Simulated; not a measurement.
**What other settings do to the phonons of ReS2 monolayer (2H)**

Wanted: the effect of changed and faulty phonon settings on ReS2 monolayer (2H).

Calculated with an electronic-structure code; DFT PBEsol, scalar-relativistic, plane waves, PAW; PAW set soft_1.

## 1. The starting structure

The cell holds 3 atoms: 1 Re and 2 S. Its edges and angles: a = 3.002 Å, b = 3.002 Å, c = 30.000 Å, α = 90.0°, β = 90.0°, γ = 120.0°. Vacuum lies along c.

As a file:

```cif
data_structure
_symmetry_space_group_name_H-M 'P 1'
_symmetry_Int_Tables_number 1
_cell_length_a 3.0024
_cell_length_b 3.0024
_cell_length_c 30.0000
_cell_angle_alpha 90.000
_cell_angle_beta 90.000
_cell_angle_gamma 120.000
_cell_volume 234.20
loop_
_atom_site_label
_atom_site_type_symbol
_atom_site_fract_x
_atom_site_fract_y
_atom_site_fract_z
_atom_site_occupancy
Re1 Re 0.33333 0.66667 0.33333 1
S2 S 0.66667 0.33333 0.38885 1
S3 S 0.66667 0.33333 0.27781 1
```

## 2. Linear response at the zone centre

The cell comes from relaxations at this level that are not shown. The zone centre comes first: it holds the modes that light can see, as far as symmetry allows. No field response is asked, since the mesh shows no gap.

The input, input.yaml:

```yaml
crystal:
  lattice:
    - [3.0023789266, 0.0, 0.0]
    - [-1.5011894633, 2.6001364222, 0.0]
    - [0.0, 0.0, 30.0]
  atoms:
    - { symbol: Re, position: [0.3333333333, 0.6666666667, 0.3333333333] }
    - { symbol: S, position: [0.6666666667, 0.3333333333, 0.3888524246] }
    - { symbol: S, position: [0.6666666667, 0.3333333333, 0.2778142421] }
  periodic: [true, true, false]
kpoints:
  mp_grid: { grid: [18, 18, 1] }
hamiltonian:
  xc: pbesol
  pseudopotentials: { kind: paw, paw: { folder: soft_1 }, xc_functional: pbe }
scf:
  occupations: { method: methfessel_paxton, width: 0.2 }
output:
  eigenvalues: true
phonons:
  method: dfpt
```

Started as:

```
$ dft run input.yaml --threads 4 --pin off --max-ram 16384MiB --backend cpu --events-out ev --progress --plain --runs-dir out
```

Numbers of over 12 decimals in the logs are rounded to 6 here.

Log:

```text
Engine: dft, aarch64-unknown-linux-gnu
Pseudopotentials: kind: paw
Pseudopotential: Re, paw, valence charge 15, recommended cutoff 420 eV (normal), soft_1/Re.paw
Pseudopotential: S, paw, valence charge 6, recommended cutoff 420 eV (normal), soft_1/S.paw
Functional definition: PBEsol
  exchange = pbesol_x
  correlation = pbesol_c
Crystal: 3 atoms, lattice volume = 234.198 Å³
Basis set: ecut = 420 eV, 4409 PW (Γ), exchange–correlation on 48×48×432 points (8 copies of the dense FFT grid, shifted against one another)
Bands: 18, of which v1, the nominal top of the filled ones, is band 14 counted from 1 (13 counted from 0)
Symmetry: 12 space group operations
k-points: 91 of 324 (irreducible under 2 space group operations, time reversal used)
Non-local potential: Re, projectors of the file, l = 0: 3, l = 1: 2, l = 2: 2, l = 3: 1
Non-local potential: S, projectors of the file, l = 0: 2, l = 1: 2, l = 2: 1
PAW form: soft (Blöchl's): semilocal exchange-correlation on the pseudo side does not see the compensation charge
PAW frozen core: Re, regenerated for the run's functional, and the local potential with it (the file was generated under x = pbe(κ = 0.804, μ = 0.219515), c = pbe(β = 0.066725))
PAW frozen core: S, regenerated for the run's functional, and the local potential with it (the file was generated under x = pbe(κ = 0.804, μ = 0.219515), c = pbe(β = 0.066725))
PAW one-centre angular grid: Re, 590 points (default); XC on 64 Gauss nodes
PAW one-centre angular grid: S, 110 points (default); XC on 64 Gauss nodes
Initial density: superposition of atomic densities (neutral atoms: chi_scale 0, normalization atom)
Initial wavefunctions: pseudopotential atomic-orbital guess
Functional: x = pbesol(κ = 0.804, μ = 0.123457), c = pbesol(β = 0.046)
SCF iter   1: F=—  HF=-12509.409369 eV  |F-HF|=—  |Δ(HF+E_count)|=         —  Δρ=1.91e-2  dr2=8.79e-1  ethr=3.10e-3  ⟨swp⟩=17.1  Hψ=19191  notcnv=0
preconditioner: auto → LDOS  [metal: Δε(μ)=0.086 eV  Ē_g=9.191 eV  σ=0.200 eV  W_gap=0.34  n_scr=18 (ndim 8)  ℏωp=10.6 eV  f_vac=0.755  D(μ)=1.80/eV (n_scr^D=10)  β→1.0]
SCF iter   2: F=—  HF=-12509.234148 eV  |F-HF|=—  |Δ(HF+E_count)|=   1.75e-1  S|Δr|=    0.00e0  Δρ=1.08e-2  dr2=3.64e-1  ethr=3.10e-3  ⟨swp⟩=4.9  Hψ=5774  notcnv=0  defer=1
SCF iter   3: F=—  HF=-12509.120326 eV  |F-HF|=—  |Δ(HF+E_count)|=   1.14e-1  S|Δr|=    0.00e0  Δρ=1.61e-3  dr2=1.07e-2  ethr=1.35e-3  ⟨swp⟩=4.0  Hψ=4732  notcnv=0  defer=1
SCF iter   4: F=—  HF=-12509.117186 eV  |F-HF|=—  |Δ(HF+E_count)|=   3.14e-3  S|Δr|=    0.00e0  Δρ=3.19e-4  dr2=3.08e-4  ethr=3.96e-5  ⟨swp⟩=3.8  Hψ=4170  notcnv=0  defer=1
SCF iter   5: F=—  HF=-12509.117274 eV  |F-HF|=—  |Δ(HF+E_count)|=   8.76e-5  S|Δr|=    0.00e0  Δρ=9.98e-5  dr2=2.04e-5  ethr=1.14e-6  ⟨swp⟩=3.5  Hψ=3978  notcnv=0  defer=1
SCF iter   6: F=—  HF=-12509.117277 eV  |F-HF|=—  |Δ(HF+E_count)|=   2.85e-6  S|Δr|=    0.00e0  Δρ=1.96e-5  dr2=7.75e-7  ethr=7.57e-8  ⟨swp⟩=3.9  Hψ=4153  notcnv=0  defer=1
SCF iter   7: F=—  HF=-12509.117377 eV  |F-HF|=—  |Δ(HF+E_count)|=   9.98e-5  S|Δr|=    0.00e0  Δρ=3.80e-6  dr2=6.24e-8  ethr=2.87e-9  ⟨swp⟩=3.9  Hψ=4192  notcnv=0  defer=1
SCF iter   8: F=—  HF=-12509.117377 eV  |F-HF|=—  |Δ(HF+E_count)|=   9.05e-8  S|Δr|=    0.00e0  Δρ=9.67e-7  dr2=2.39e-9  ethr=2.31e-10  ⟨swp⟩=2.8  Hψ=3332  notcnv=0  defer=1
SCF iter   9: F=—  HF=-12509.117377 eV  |F-HF|=—  |Δ(HF+E_count)|=   1.40e-8  S|Δr|=    0.00e0  Δρ=2.22e-7  dr2=2.60e-10  ethr=8.85e-12  ⟨swp⟩=4.2  Hψ=4230  notcnv=0  defer=1
SCF iter  10: F=-12509.117377 eV  HF=-12509.117377 eV  |F-HF|=1.06e-10  |Δ(HF+E_count)|=   3.47e-9  S|Δr|=    0.00e0  Δρ=3.84e-8  dr2=4.07e-12  ethr=1.00e-12  ⟨swp⟩=16.0  Hψ=18425  notcnv=0
SCF 1 converged in 10 iterations: F = -12509.117377 eV  dr2 = 4.07e-12
  greatest PAW one-centre occupation: 0.999 electrons in one spin orbital (limit 2), on the Re atom at site 0 (counted from 0), in its partial waves of l = 0
DFPT response loops at Γ: preconditioner auto → none (partly filled bands, converged f_vac=0.757); β = 0.50; Broyden in place of MSR1
SCF converged after 10 iterations
Stability not checked: this state was not tested for a lower state beside it, because cold or Methfessel-Paxton smearing, or corrected tetrahedra, fill the levels in a way that the test cannot read (fill_not_monotonic; see scf.lower_state_search)
Free energy (F): -12509.117377 eV
Harris-Foulkes:  -12509.117377 eV  (|F-HF|=1.06e-10)
Internal energy: -12509.117868 eV  (E = F + TS)
E sigma→0 (E₀):  -12509.117500 eV
Entropy (-TS):   0.000492 eV (0.164 meV/atom)
Fermi energy:    -4.355590 eV
--- Per-component energies (eV) ---
  E_band       = -674.996345
  E_kinetic    = 735.432078
  E_local      = -52827.162329  (includes V_loc(G=0)·N_el)
  E_nonlocal   = 152.869641
  E_hartree    = 25945.910652
  E_xc         = -530.232299
  E_vxc        = -455.220293  (∫ρ·V_xc dr)
  E_paw        = -9760.564836  (= ΣΔE_a)
  E_vpaw       = -172.736927  (= ΣTr[D̂ρ^β])
  E_aug_tail   = 0.000050  (compensation charges beyond the density's cutoff)
  E_ewald      = 23774.271950
  E_core_change = 0.357225  (= ΣΔE_core)
  E_smearing   = 0.000492  (= −TS)
  E_closure    = 0.000000  (closes the sum)
  Σ components = -12509.117377   (vs F -12509.117377, Δ=0.00e0)
--- Band table (eV; the first three rows and the last of 91) ---
  k-point 0: bands = [... 10 lower, -7.5262, -7.4855, -7.4855, -3.1062, -3.1062, -3.0648, -3.0648, -0.7070]
  k-point 1: bands = [... 10 lower, -7.5771, -7.5185, -7.4474, -3.2937, -3.2242, -3.1344, -3.0244, -0.5966]
  k-point 2: bands = [... 10 lower, -7.8197, -7.5144, -7.4298, -3.8094, -3.4501, -3.3174, -2.8162, -0.3523]
  k-point 90: bands = [... 10 lower, -9.5779, -8.4007, -7.1071, -4.4049, -3.5958, -3.0303, -1.5177, 0.3598]
--- Phonons (Γ-DFPT): 4 representative perturbations + reference, on 91 of 324 k-points (Σ response iterations 19) ---
  k mesh reduced under 2 symmetry operations, with k and −k counted as one. Each operation leaves every solved perturbation unchanged. A smaller set is not used because it would not reduce the number of displacements times k-points to solve
  ASR residual: 3.686e-5 → 0.000e0 eV/Å²; symmetrization residual: 1.262e-5 eV/Å²
  ASR residual per site (eV/Å²): 3.36e-5 3.69e-5 3.69e-5
  Γ frequencies (cm⁻¹): 0.00 0.00 0.00 241.80 258.40 258.40 317.31 317.31 383.02
  non-analytic LO–TO correction: not included (Born effective charges unavailable; polar crystals: no LO–TO splitting at Γ)
```

The job ended after 69 s (4 threads of Arm Neoverse V1, shared host; peak memory 1.5 GiB; 4.4 min of CPU time).

This step gave:

```
gap on the k-mesh                                       : 0 eV
sum-rule residual before enforcement                    : 3.69e-5 eV/Å²
point group                                             : -6m2
area per atom                                           : 2.602 Å²
highest optical mode at the zone centre (no LO-TO term) : 383.0 cm⁻¹
lowest optical zone-centre mode                         : 241.8 cm⁻¹
```

Patterns of degenerate modes are one choice out of their space. Modes at Γ, with each element's share of the kinetic energy:

```tsv
mode	frequency (cm⁻¹)	symmetry	Re %	S %
1	0.0	acoustic	74	26
2	0.0	acoustic	74	26
3	0.0	acoustic	74	26
4	241.8	A2''	26	74
5	258.4	E''	0	100
6	258.4	E''	0	100
7	317.3	E'	26	74
8	317.3	E'	26	74
9	383.0	A1'	0	100
```

Displacements in mode 4 (241.8 cm⁻¹), the largest set to 1:
```
Re1  0.00  0.00 -0.34
S2   0.00  0.00  1.00
S3   0.00  0.00  1.00
```

Displacements in mode 9 (383.0 cm⁻¹), the largest set to 1:
```
Re1  0.00  0.00  0.00
S2   0.00  0.00  1.00
S3   0.00  0.00 -1.00
```

Before it was imposed, the acoustic sum rule was missed by 3.7e-5 eV/Å². Small misses are needed for a sound result but don't prove that mesh and cutoff are converged. The lowest optical mode is real, 242 cm⁻¹.

## 3. Response at finite wavevector

Stability and thermal properties need the whole zone. Linear response on a 6×6×1 q mesh gives force constants as far as a supercell of that size would.

Edit input.yaml of step 2 so:

```diff
@@ -21 +21,10 @@
   method: dfpt
+  qmesh: [6, 6, 1]
+  temperatures: { t_max: 1000, t_step: 50 }
+  qpath:
+    path:
+      - [0.0, 0.0, 0.0]
+      - [0.5, 0.0, 0.0]
+      - [0.33333333, 0.33333333, 0.0]
+      - [0.0, 0.0, 0.0]
+    npoints: 10
```

Log:

```text
[...]
Crystal: 3 atoms, lattice volume = 234.198 Å³
Basis set: ecut = 420 eV, 4409 PW (Γ), exchange–correlation on 48×48×432 points (8 copies of the dense FFT grid, shifted against one another)
Bands: 18, of which v1, the nominal top of the filled ones, is band 14 counted from 1 (13 counted from 0)
Symmetry: 12 space group operations
k-points: 37 of 324 (time reversal used)
[...]
SCF iter   1: F=—  HF=-12509.409251 eV  |F-HF|=—  |Δ(HF+E_count)|=         —  Δρ=1.91e-2  dr2=8.80e-1  ethr=3.10e-3  ⟨swp⟩=16.9  Hψ=7713  notcnv=0
[...]
SCF iter  10: F=-12509.117377 eV  HF=-12509.117377 eV  |F-HF|=1.09e-10  |Δ(HF+E_count)|=   4.19e-9  S|Δr|=    0.00e0  Δρ=3.90e-8  dr2=4.44e-12  ethr=1.00e-12  ⟨swp⟩=15.5  Hψ=7297  notcnv=0
SCF 1 converged in 10 iterations: F = -12509.117377 eV  dr2 = 4.44e-12
[...]
phonons: the bands overlap, so this run is a metal and interpolates without the dipole-dipole term. If the crystal is really an insulator or semiconductor, its LO-TO splitting is missing
NSCF: frozen V_eff on 37 k-points
WARN: eigensolver did not converge (k=0): 1 band(s) unlocked after 2 eigensolves, warm-restarted (20 sweeps on the last) at ethr=1.28e-12 eV (storage-precision floor; scheduled 1.00e-12 eV) (lowest unlocked band 17, counted from 0; max residual 9.28e-5 eV among the unlocked bands, 9.28e-5 eV over every band; other slots of this pass that fall short are told together in one closing line; warning suppressed until the next SCF loop or pass starts)
WARN: eigensolver did not converge in 17 slots of this pass, the one above among them; of largest residual over every band (k=25): 1 band(s) unlocked (lowest unlocked band 17, counted from 0; max residual 7.57e-4 eV among the unlocked bands, 7.57e-4 eV over every band); of lowest unlocked band (k=0): band 17
[...]
DFPT response loops at q = (0, 0, 0) (fractional): preconditioner auto → none (partly filled bands, converged f_vac=0.757); β = 0.50; Broyden in place of MSR1
[...]
SCF converged after 10 iterations
[...]
Free energy (F): -12509.117377 eV
[...]
Internal energy: -12509.117868 eV  (E = F + TS)
E sigma→0 (E₀):  -12509.117500 eV
Entropy (-TS):   0.000492 eV (0.164 meV/atom)
Fermi energy:    -4.355590 eV
[...]
--- Band table (eV; the first three rows and the last of 37) ---
  k-point 0: bands = [... 10 lower, -7.5262, -7.4855, -7.4855, -3.1062, -3.1062, -3.0648, -3.0648, -0.7070]
  k-point 1: bands = [... 10 lower, -7.5771, -7.5185, -7.4474, -3.2937, -3.2242, -3.1344, -3.0244, -0.5966]
  k-point 2: bands = [... 10 lower, -7.8197, -7.5144, -7.4299, -3.8094, -3.4501, -3.3174, -2.8162, -0.3523]
  k-point 36: bands = [... 10 lower, -9.7899, -9.0433, -6.6693, -4.3107, -3.9884, -2.8150, -0.8985, -0.0926]
--- Phonons (Γ-DFPT): 4 representative perturbations + reference (Σ response iterations 18) ---
  ASR residual: 4.025e-5 → 0.000e0 eV/Å²; symmetrization residual: 9.335e-6 eV/Å²
  ASR residual per site (eV/Å²): 4.03e-5 1.05e-5 1.05e-5
  Γ frequencies (cm⁻¹): 0.00 0.00 0.00 241.80 258.40 258.40 317.31 317.31 383.02
--- Phonons (arbitrary-q DFPT): 7 irreducible q on the 6×6×1 mesh ---
  q = [0.0000, 0.0000, 0.0000] (star 1, of the zone-centre solve; hermiticity 1.06e-6, symmetrization 3.90e-14): -0.00 -0.00 0.00 241.80 258.40 258.40 317.31 317.31 383.02
  q = [0.0000, 0.1667, 0.0000] (star 6, 6 solved perturbations on 171 of 324 k-point pairs; hermiticity 7.30e-7, symmetrization 1.59e-9): 43.93 64.95 89.87 238.71 264.42 301.93 307.76 313.78 359.79
[...]
q = [0.1667, 0.1667, 0.0000] (star 6, 4 solved perturbations in 990 linear systems a pass and spin channel, the states on 324 of 324 k-point pairs; hermiticity 8.47e-7, symmetrization 6.61e-10): -57.54 98.28 102.60 251.57 269.05 279.54 301.83 310.04 328.87
[...]
sum rule: each row above includes the acoustic sum rule's correction from the zone centre's row sums; it moved no ω² by more than (0.30 cm⁻¹)²
  mesh force constants: q→R imaginary residual 1.25e-18; ASR residual 4.025e-5 → 0.000e0 eV/Å²; symmetrization residual 1.421e-14 eV/Å²
  interpolated dispersion: 31 rows × 9 modes
  density of states and harmonic sums: on the 24×24×1 q-mesh, interpolated from the force constants of a 6×6×1 supercell (no non-analytic term)
  largest difference from the sums on the solved wave vectors: F 6.03e-2 eV, S 7.78e-5 and C_V 1.76e-5 eV/K
  zero-point energy: 0.122115 eV/cell   skipped modes (ω ≤ 0): 49, of them read as no rigid motion or as one in doubt: 46 (7.639e-1 modes/cell left out, lowest -221.02 cm⁻¹)   left out of the sums: 8.55e-2 of the cell's modes: C_V's classical limit lies that fraction below 3 k_B per atom; for a crystal, a wire or a layer, F and S can be off by more, and a phonons.interpolated_qmesh denser along its periods is the remedy for the sampling
```

The job ended after 16 min (4 threads; peak memory 3 GiB).

This step gave:

```
sum-rule residual before enforcement                    : 4.03e-5 eV/Å²
lowest frequency on the path                            : -221.0 cm⁻¹
highest frequency on the path or at a solved wavevector : 383.0 cm⁻¹
lowest mode on the q mesh (acoustic modes at Γ apart)   : -221.0 cm⁻¹
```

Frequencies (cm⁻¹) solved at each irreducible wavevector; negative means imaginary. Frequencies by wavevector, by row:

```tsv
q in reciprocal lattice units	star	mode 1	mode 2	mode 3	mode 4	mode 5	mode 6	mode 7	mode 8	mode 9
0 0 0	1	0	0	0	241.8	258.4	258.4	317.3	317.3	383
0 0.1667 0	6	43.9	65	89.9	238.7	264.4	301.9	307.8	313.8	359.8
0 0.3333 0	6	-115.4	77	122.9	254.9	270.8	292.4	294.8	295.3	334.1
0 -0.5 0	3	-221	-36.2	156.5	242.3	276.1	285.4	293.5	314.5	346.4
0.1667 0.1667 0	6	-57.5	98.3	102.6	251.6	269.1	279.5	301.8	310	328.9
0.1667 0.3333 0	12	-147.2	82	145.8	253.5	283.7	292.6	295.6	313.4	334.4
0.3333 0.3333 0	2	-130.9	69.1	155.1	279.3	283.3	291.9	297.6	312.2	327.6
```

Symmetry leaves 7 wavevectors to solve. The lowest mode among them, the acoustic zeros apart, lies at q = (0, -0.5, 0) and is imaginary, 221.0i cm⁻¹, so the energy falls along it.

## 4. Test: SCF threshold 0.001 eV

The change under test: SCF threshold 0.001 eV. Left out, the threshold of a response run is 1e-10 eV or tighter, since second derivatives need a tighter ground state than energies do; the typed value is looser. Against the base run the input also has a 2×2×1 q mesh and a cap on SCF iterations.

Edit input.yaml of step 3 so:

```diff
@@ -17,2 +17,4 @@
   occupations: { method: methfessel_paxton, width: 0.2 }
+  max_iter: 100
+  convergence: { dr2_threshold: 0.001 }
 output:
@@ -21,3 +23,3 @@
   method: dfpt
-  qmesh: [6, 6, 1]
+  qmesh: [2, 2, 1]
   temperatures: { t_max: 1000, t_step: 50 }
```

Log:

```text
[...]
Crystal: 3 atoms, lattice volume = 234.198 Å³
Basis set: ecut = 420 eV, 4409 PW (Γ), exchange–correlation on 48×48×432 points (8 copies of the dense FFT grid, shifted against one another)
Bands: 18, of which v1, the nominal top of the filled ones, is band 14 counted from 1 (13 counted from 0)
Symmetry: 12 space group operations
k-points: 37 of 324 (time reversal used)
[...]
SCF iter   1: F=—  HF=-12509.409434 eV  |F-HF|=—  |Δ(HF+E_count)|=         —  Δρ=1.91e-2  dr2=8.79e-1  ethr=3.10e-3  ⟨swp⟩=16.9  Hψ=7898  notcnv=0
[...]
SCF iter   6: F=-12509.117376 eV  HF=-12509.117376 eV  |F-HF|=5.26e-8  |Δ(HF+E_count)|=   1.02e-6  S|Δr|=    0.00e0  Δρ=2.01e-5  dr2=7.86e-7  ethr=8.01e-8  ⟨swp⟩=23.0  Hψ=8618  notcnv=0
SCF 1 converged in 6 iterations: F = -12509.117376 eV  dr2 = 7.86e-7
  Residual-converged pass: ⟨swp⟩=1.1  Hψ=816  notcnv=0  max |occ|·‖R‖ = 7.1e-9 eV (tolerance 1.0e-8 eV)  dr2=7.86e-7  dr2_onsite=5.98e-8  max |Δocc| = 6.2e-10
[...]
SCF converged after 6 iterations
[...]
Free energy (F): -12509.117376 eV
[...]
Internal energy: -12509.117869 eV  (E = F + TS)
E sigma→0 (E₀):  -12509.117500 eV
Entropy (-TS):   0.000493 eV (0.164 meV/atom)
Fermi energy:    -4.356581 eV
[...]
--- Band table (eV; the first three rows and the last of 37) ---
  k-point 0: bands = [... 10 lower, -7.5272, -7.4864, -7.4864, -3.1072, -3.1072, -3.0658, -3.0658, -0.7067]
  k-point 1: bands = [... 10 lower, -7.5780, -7.5195, -7.4483, -3.2946, -3.2251, -3.1354, -3.0253, -0.5963]
  k-point 2: bands = [... 10 lower, -7.8206, -7.5154, -7.4307, -3.8104, -3.4511, -3.3183, -2.8172, -0.3519]
  k-point 36: bands = [... 10 lower, -9.7908, -9.0442, -6.6703, -4.3118, -3.9894, -2.8159, -0.8993, -0.0935]
[...]
ASR residual: 4.539e-2 → 0.000e0 eV/Å²; symmetrization residual: 1.740e-7 eV/Å²
  ASR residual per site (eV/Å²): 4.54e-2 6.60e-3 6.60e-3
  Γ frequencies (cm⁻¹): 0.00 0.00 0.00 241.81 258.40 258.40 317.32 317.32 383.03
--- Phonons (arbitrary-q DFPT): 2 irreducible q on the 2×2×1 mesh ---
[...]
interpolated dispersion: 31 rows × 9 modes
[...]
```

The job ended after 1.7 min (4 threads; peak memory 1.4 GiB).

This step gave:

```
sum-rule residual before enforcement : 0.04539 eV/Å²
```

Frequencies (cm⁻¹) solved at each irreducible wavevector; negative means imaginary. Frequencies by wavevector, by row:

```tsv
q in reciprocal lattice units	star	mode 1	mode 2	mode 3	mode 4	mode 5	mode 6	mode 7	mode 8	mode 9
0 0 0	1	0	0	0	241.8	258.4	258.4	317.3	317.3	383
0 -0.5 0	3	-221	-36.2	156.5	242.3	276.1	285.4	293.5	314.5	346.4
```

Patterns of degenerate modes are one choice out of their space. Modes at Γ, with each element's share of the kinetic energy:

```tsv
mode	frequency (cm⁻¹)	symmetry	Re %	S %
1	0.0	acoustic	74	26
2	0.0	acoustic	74	26
3	0.0	acoustic	74	26
4	241.8	A2''	26	74
5	258.4	E''	0	100
6	258.4	E''	0	100
7	317.3	E'	26	74
8	317.3	E'	26	74
9	383.0	A1'	0	100
```

With SCF threshold 0.001 eV the modes at Γ move by less than 0.1 cm⁻¹. The program converged the ground state far past the typed threshold, as a response run does, so the frequencies hardly move; the sum-rule residuals can still show it.

## 5. Results

- highest optical mode at the zone centre (no LO-TO term), base: 383 cm⁻¹
- lowest optical zone-centre mode, base: 242 cm⁻¹
- highest optical mode at the zone centre (no LO-TO term), SCF threshold 0.001 eV: 383 cm⁻¹
- lowest optical zone-centre mode, SCF threshold 0.001 eV: 242 cm⁻¹

In words: With SCF threshold 0.001 eV the modes at Γ move by less than 0.1 cm⁻¹. The program converged the ground state far past the typed threshold, as a response run does, so the frequencies hardly move; the sum-rule residuals can still show it. The base run itself has imaginary modes: it ran to its end, but the structure is not a minimum. With no gap, or one that is small against the smearing, the frequencies hang on the k mesh and the smearing, most of all near Kohn anomalies. The phonon runs are without spin polarisation, although the cell has an odd electron count. In a sheet or slab the interpolated bending branch near Γ is rough, since the rotational sum rule isn't imposed. Spin-orbit coupling is left out, which can matter for the heavy elements here. The PAW files were made for PBE and serve the other functionals too. A phonon run warned that its eigensolver left some bands unconverged in a pass. The starting cell was built on a prototype and not taken from a measurement. These are harmonic frequencies at zero temperature: anharmonic shifts, linewidths and thermal expansion are left out.

[Logs are printed without paths, hosts, clocks, repeated set-up lines and the standing remarks that a program may print on its own settings, such as how far it seeks lower states.]

[Hosts, paths, dates, database ids (printed as entryN), source tags and the programs' standing remarks are cut or masked in the printed files.]
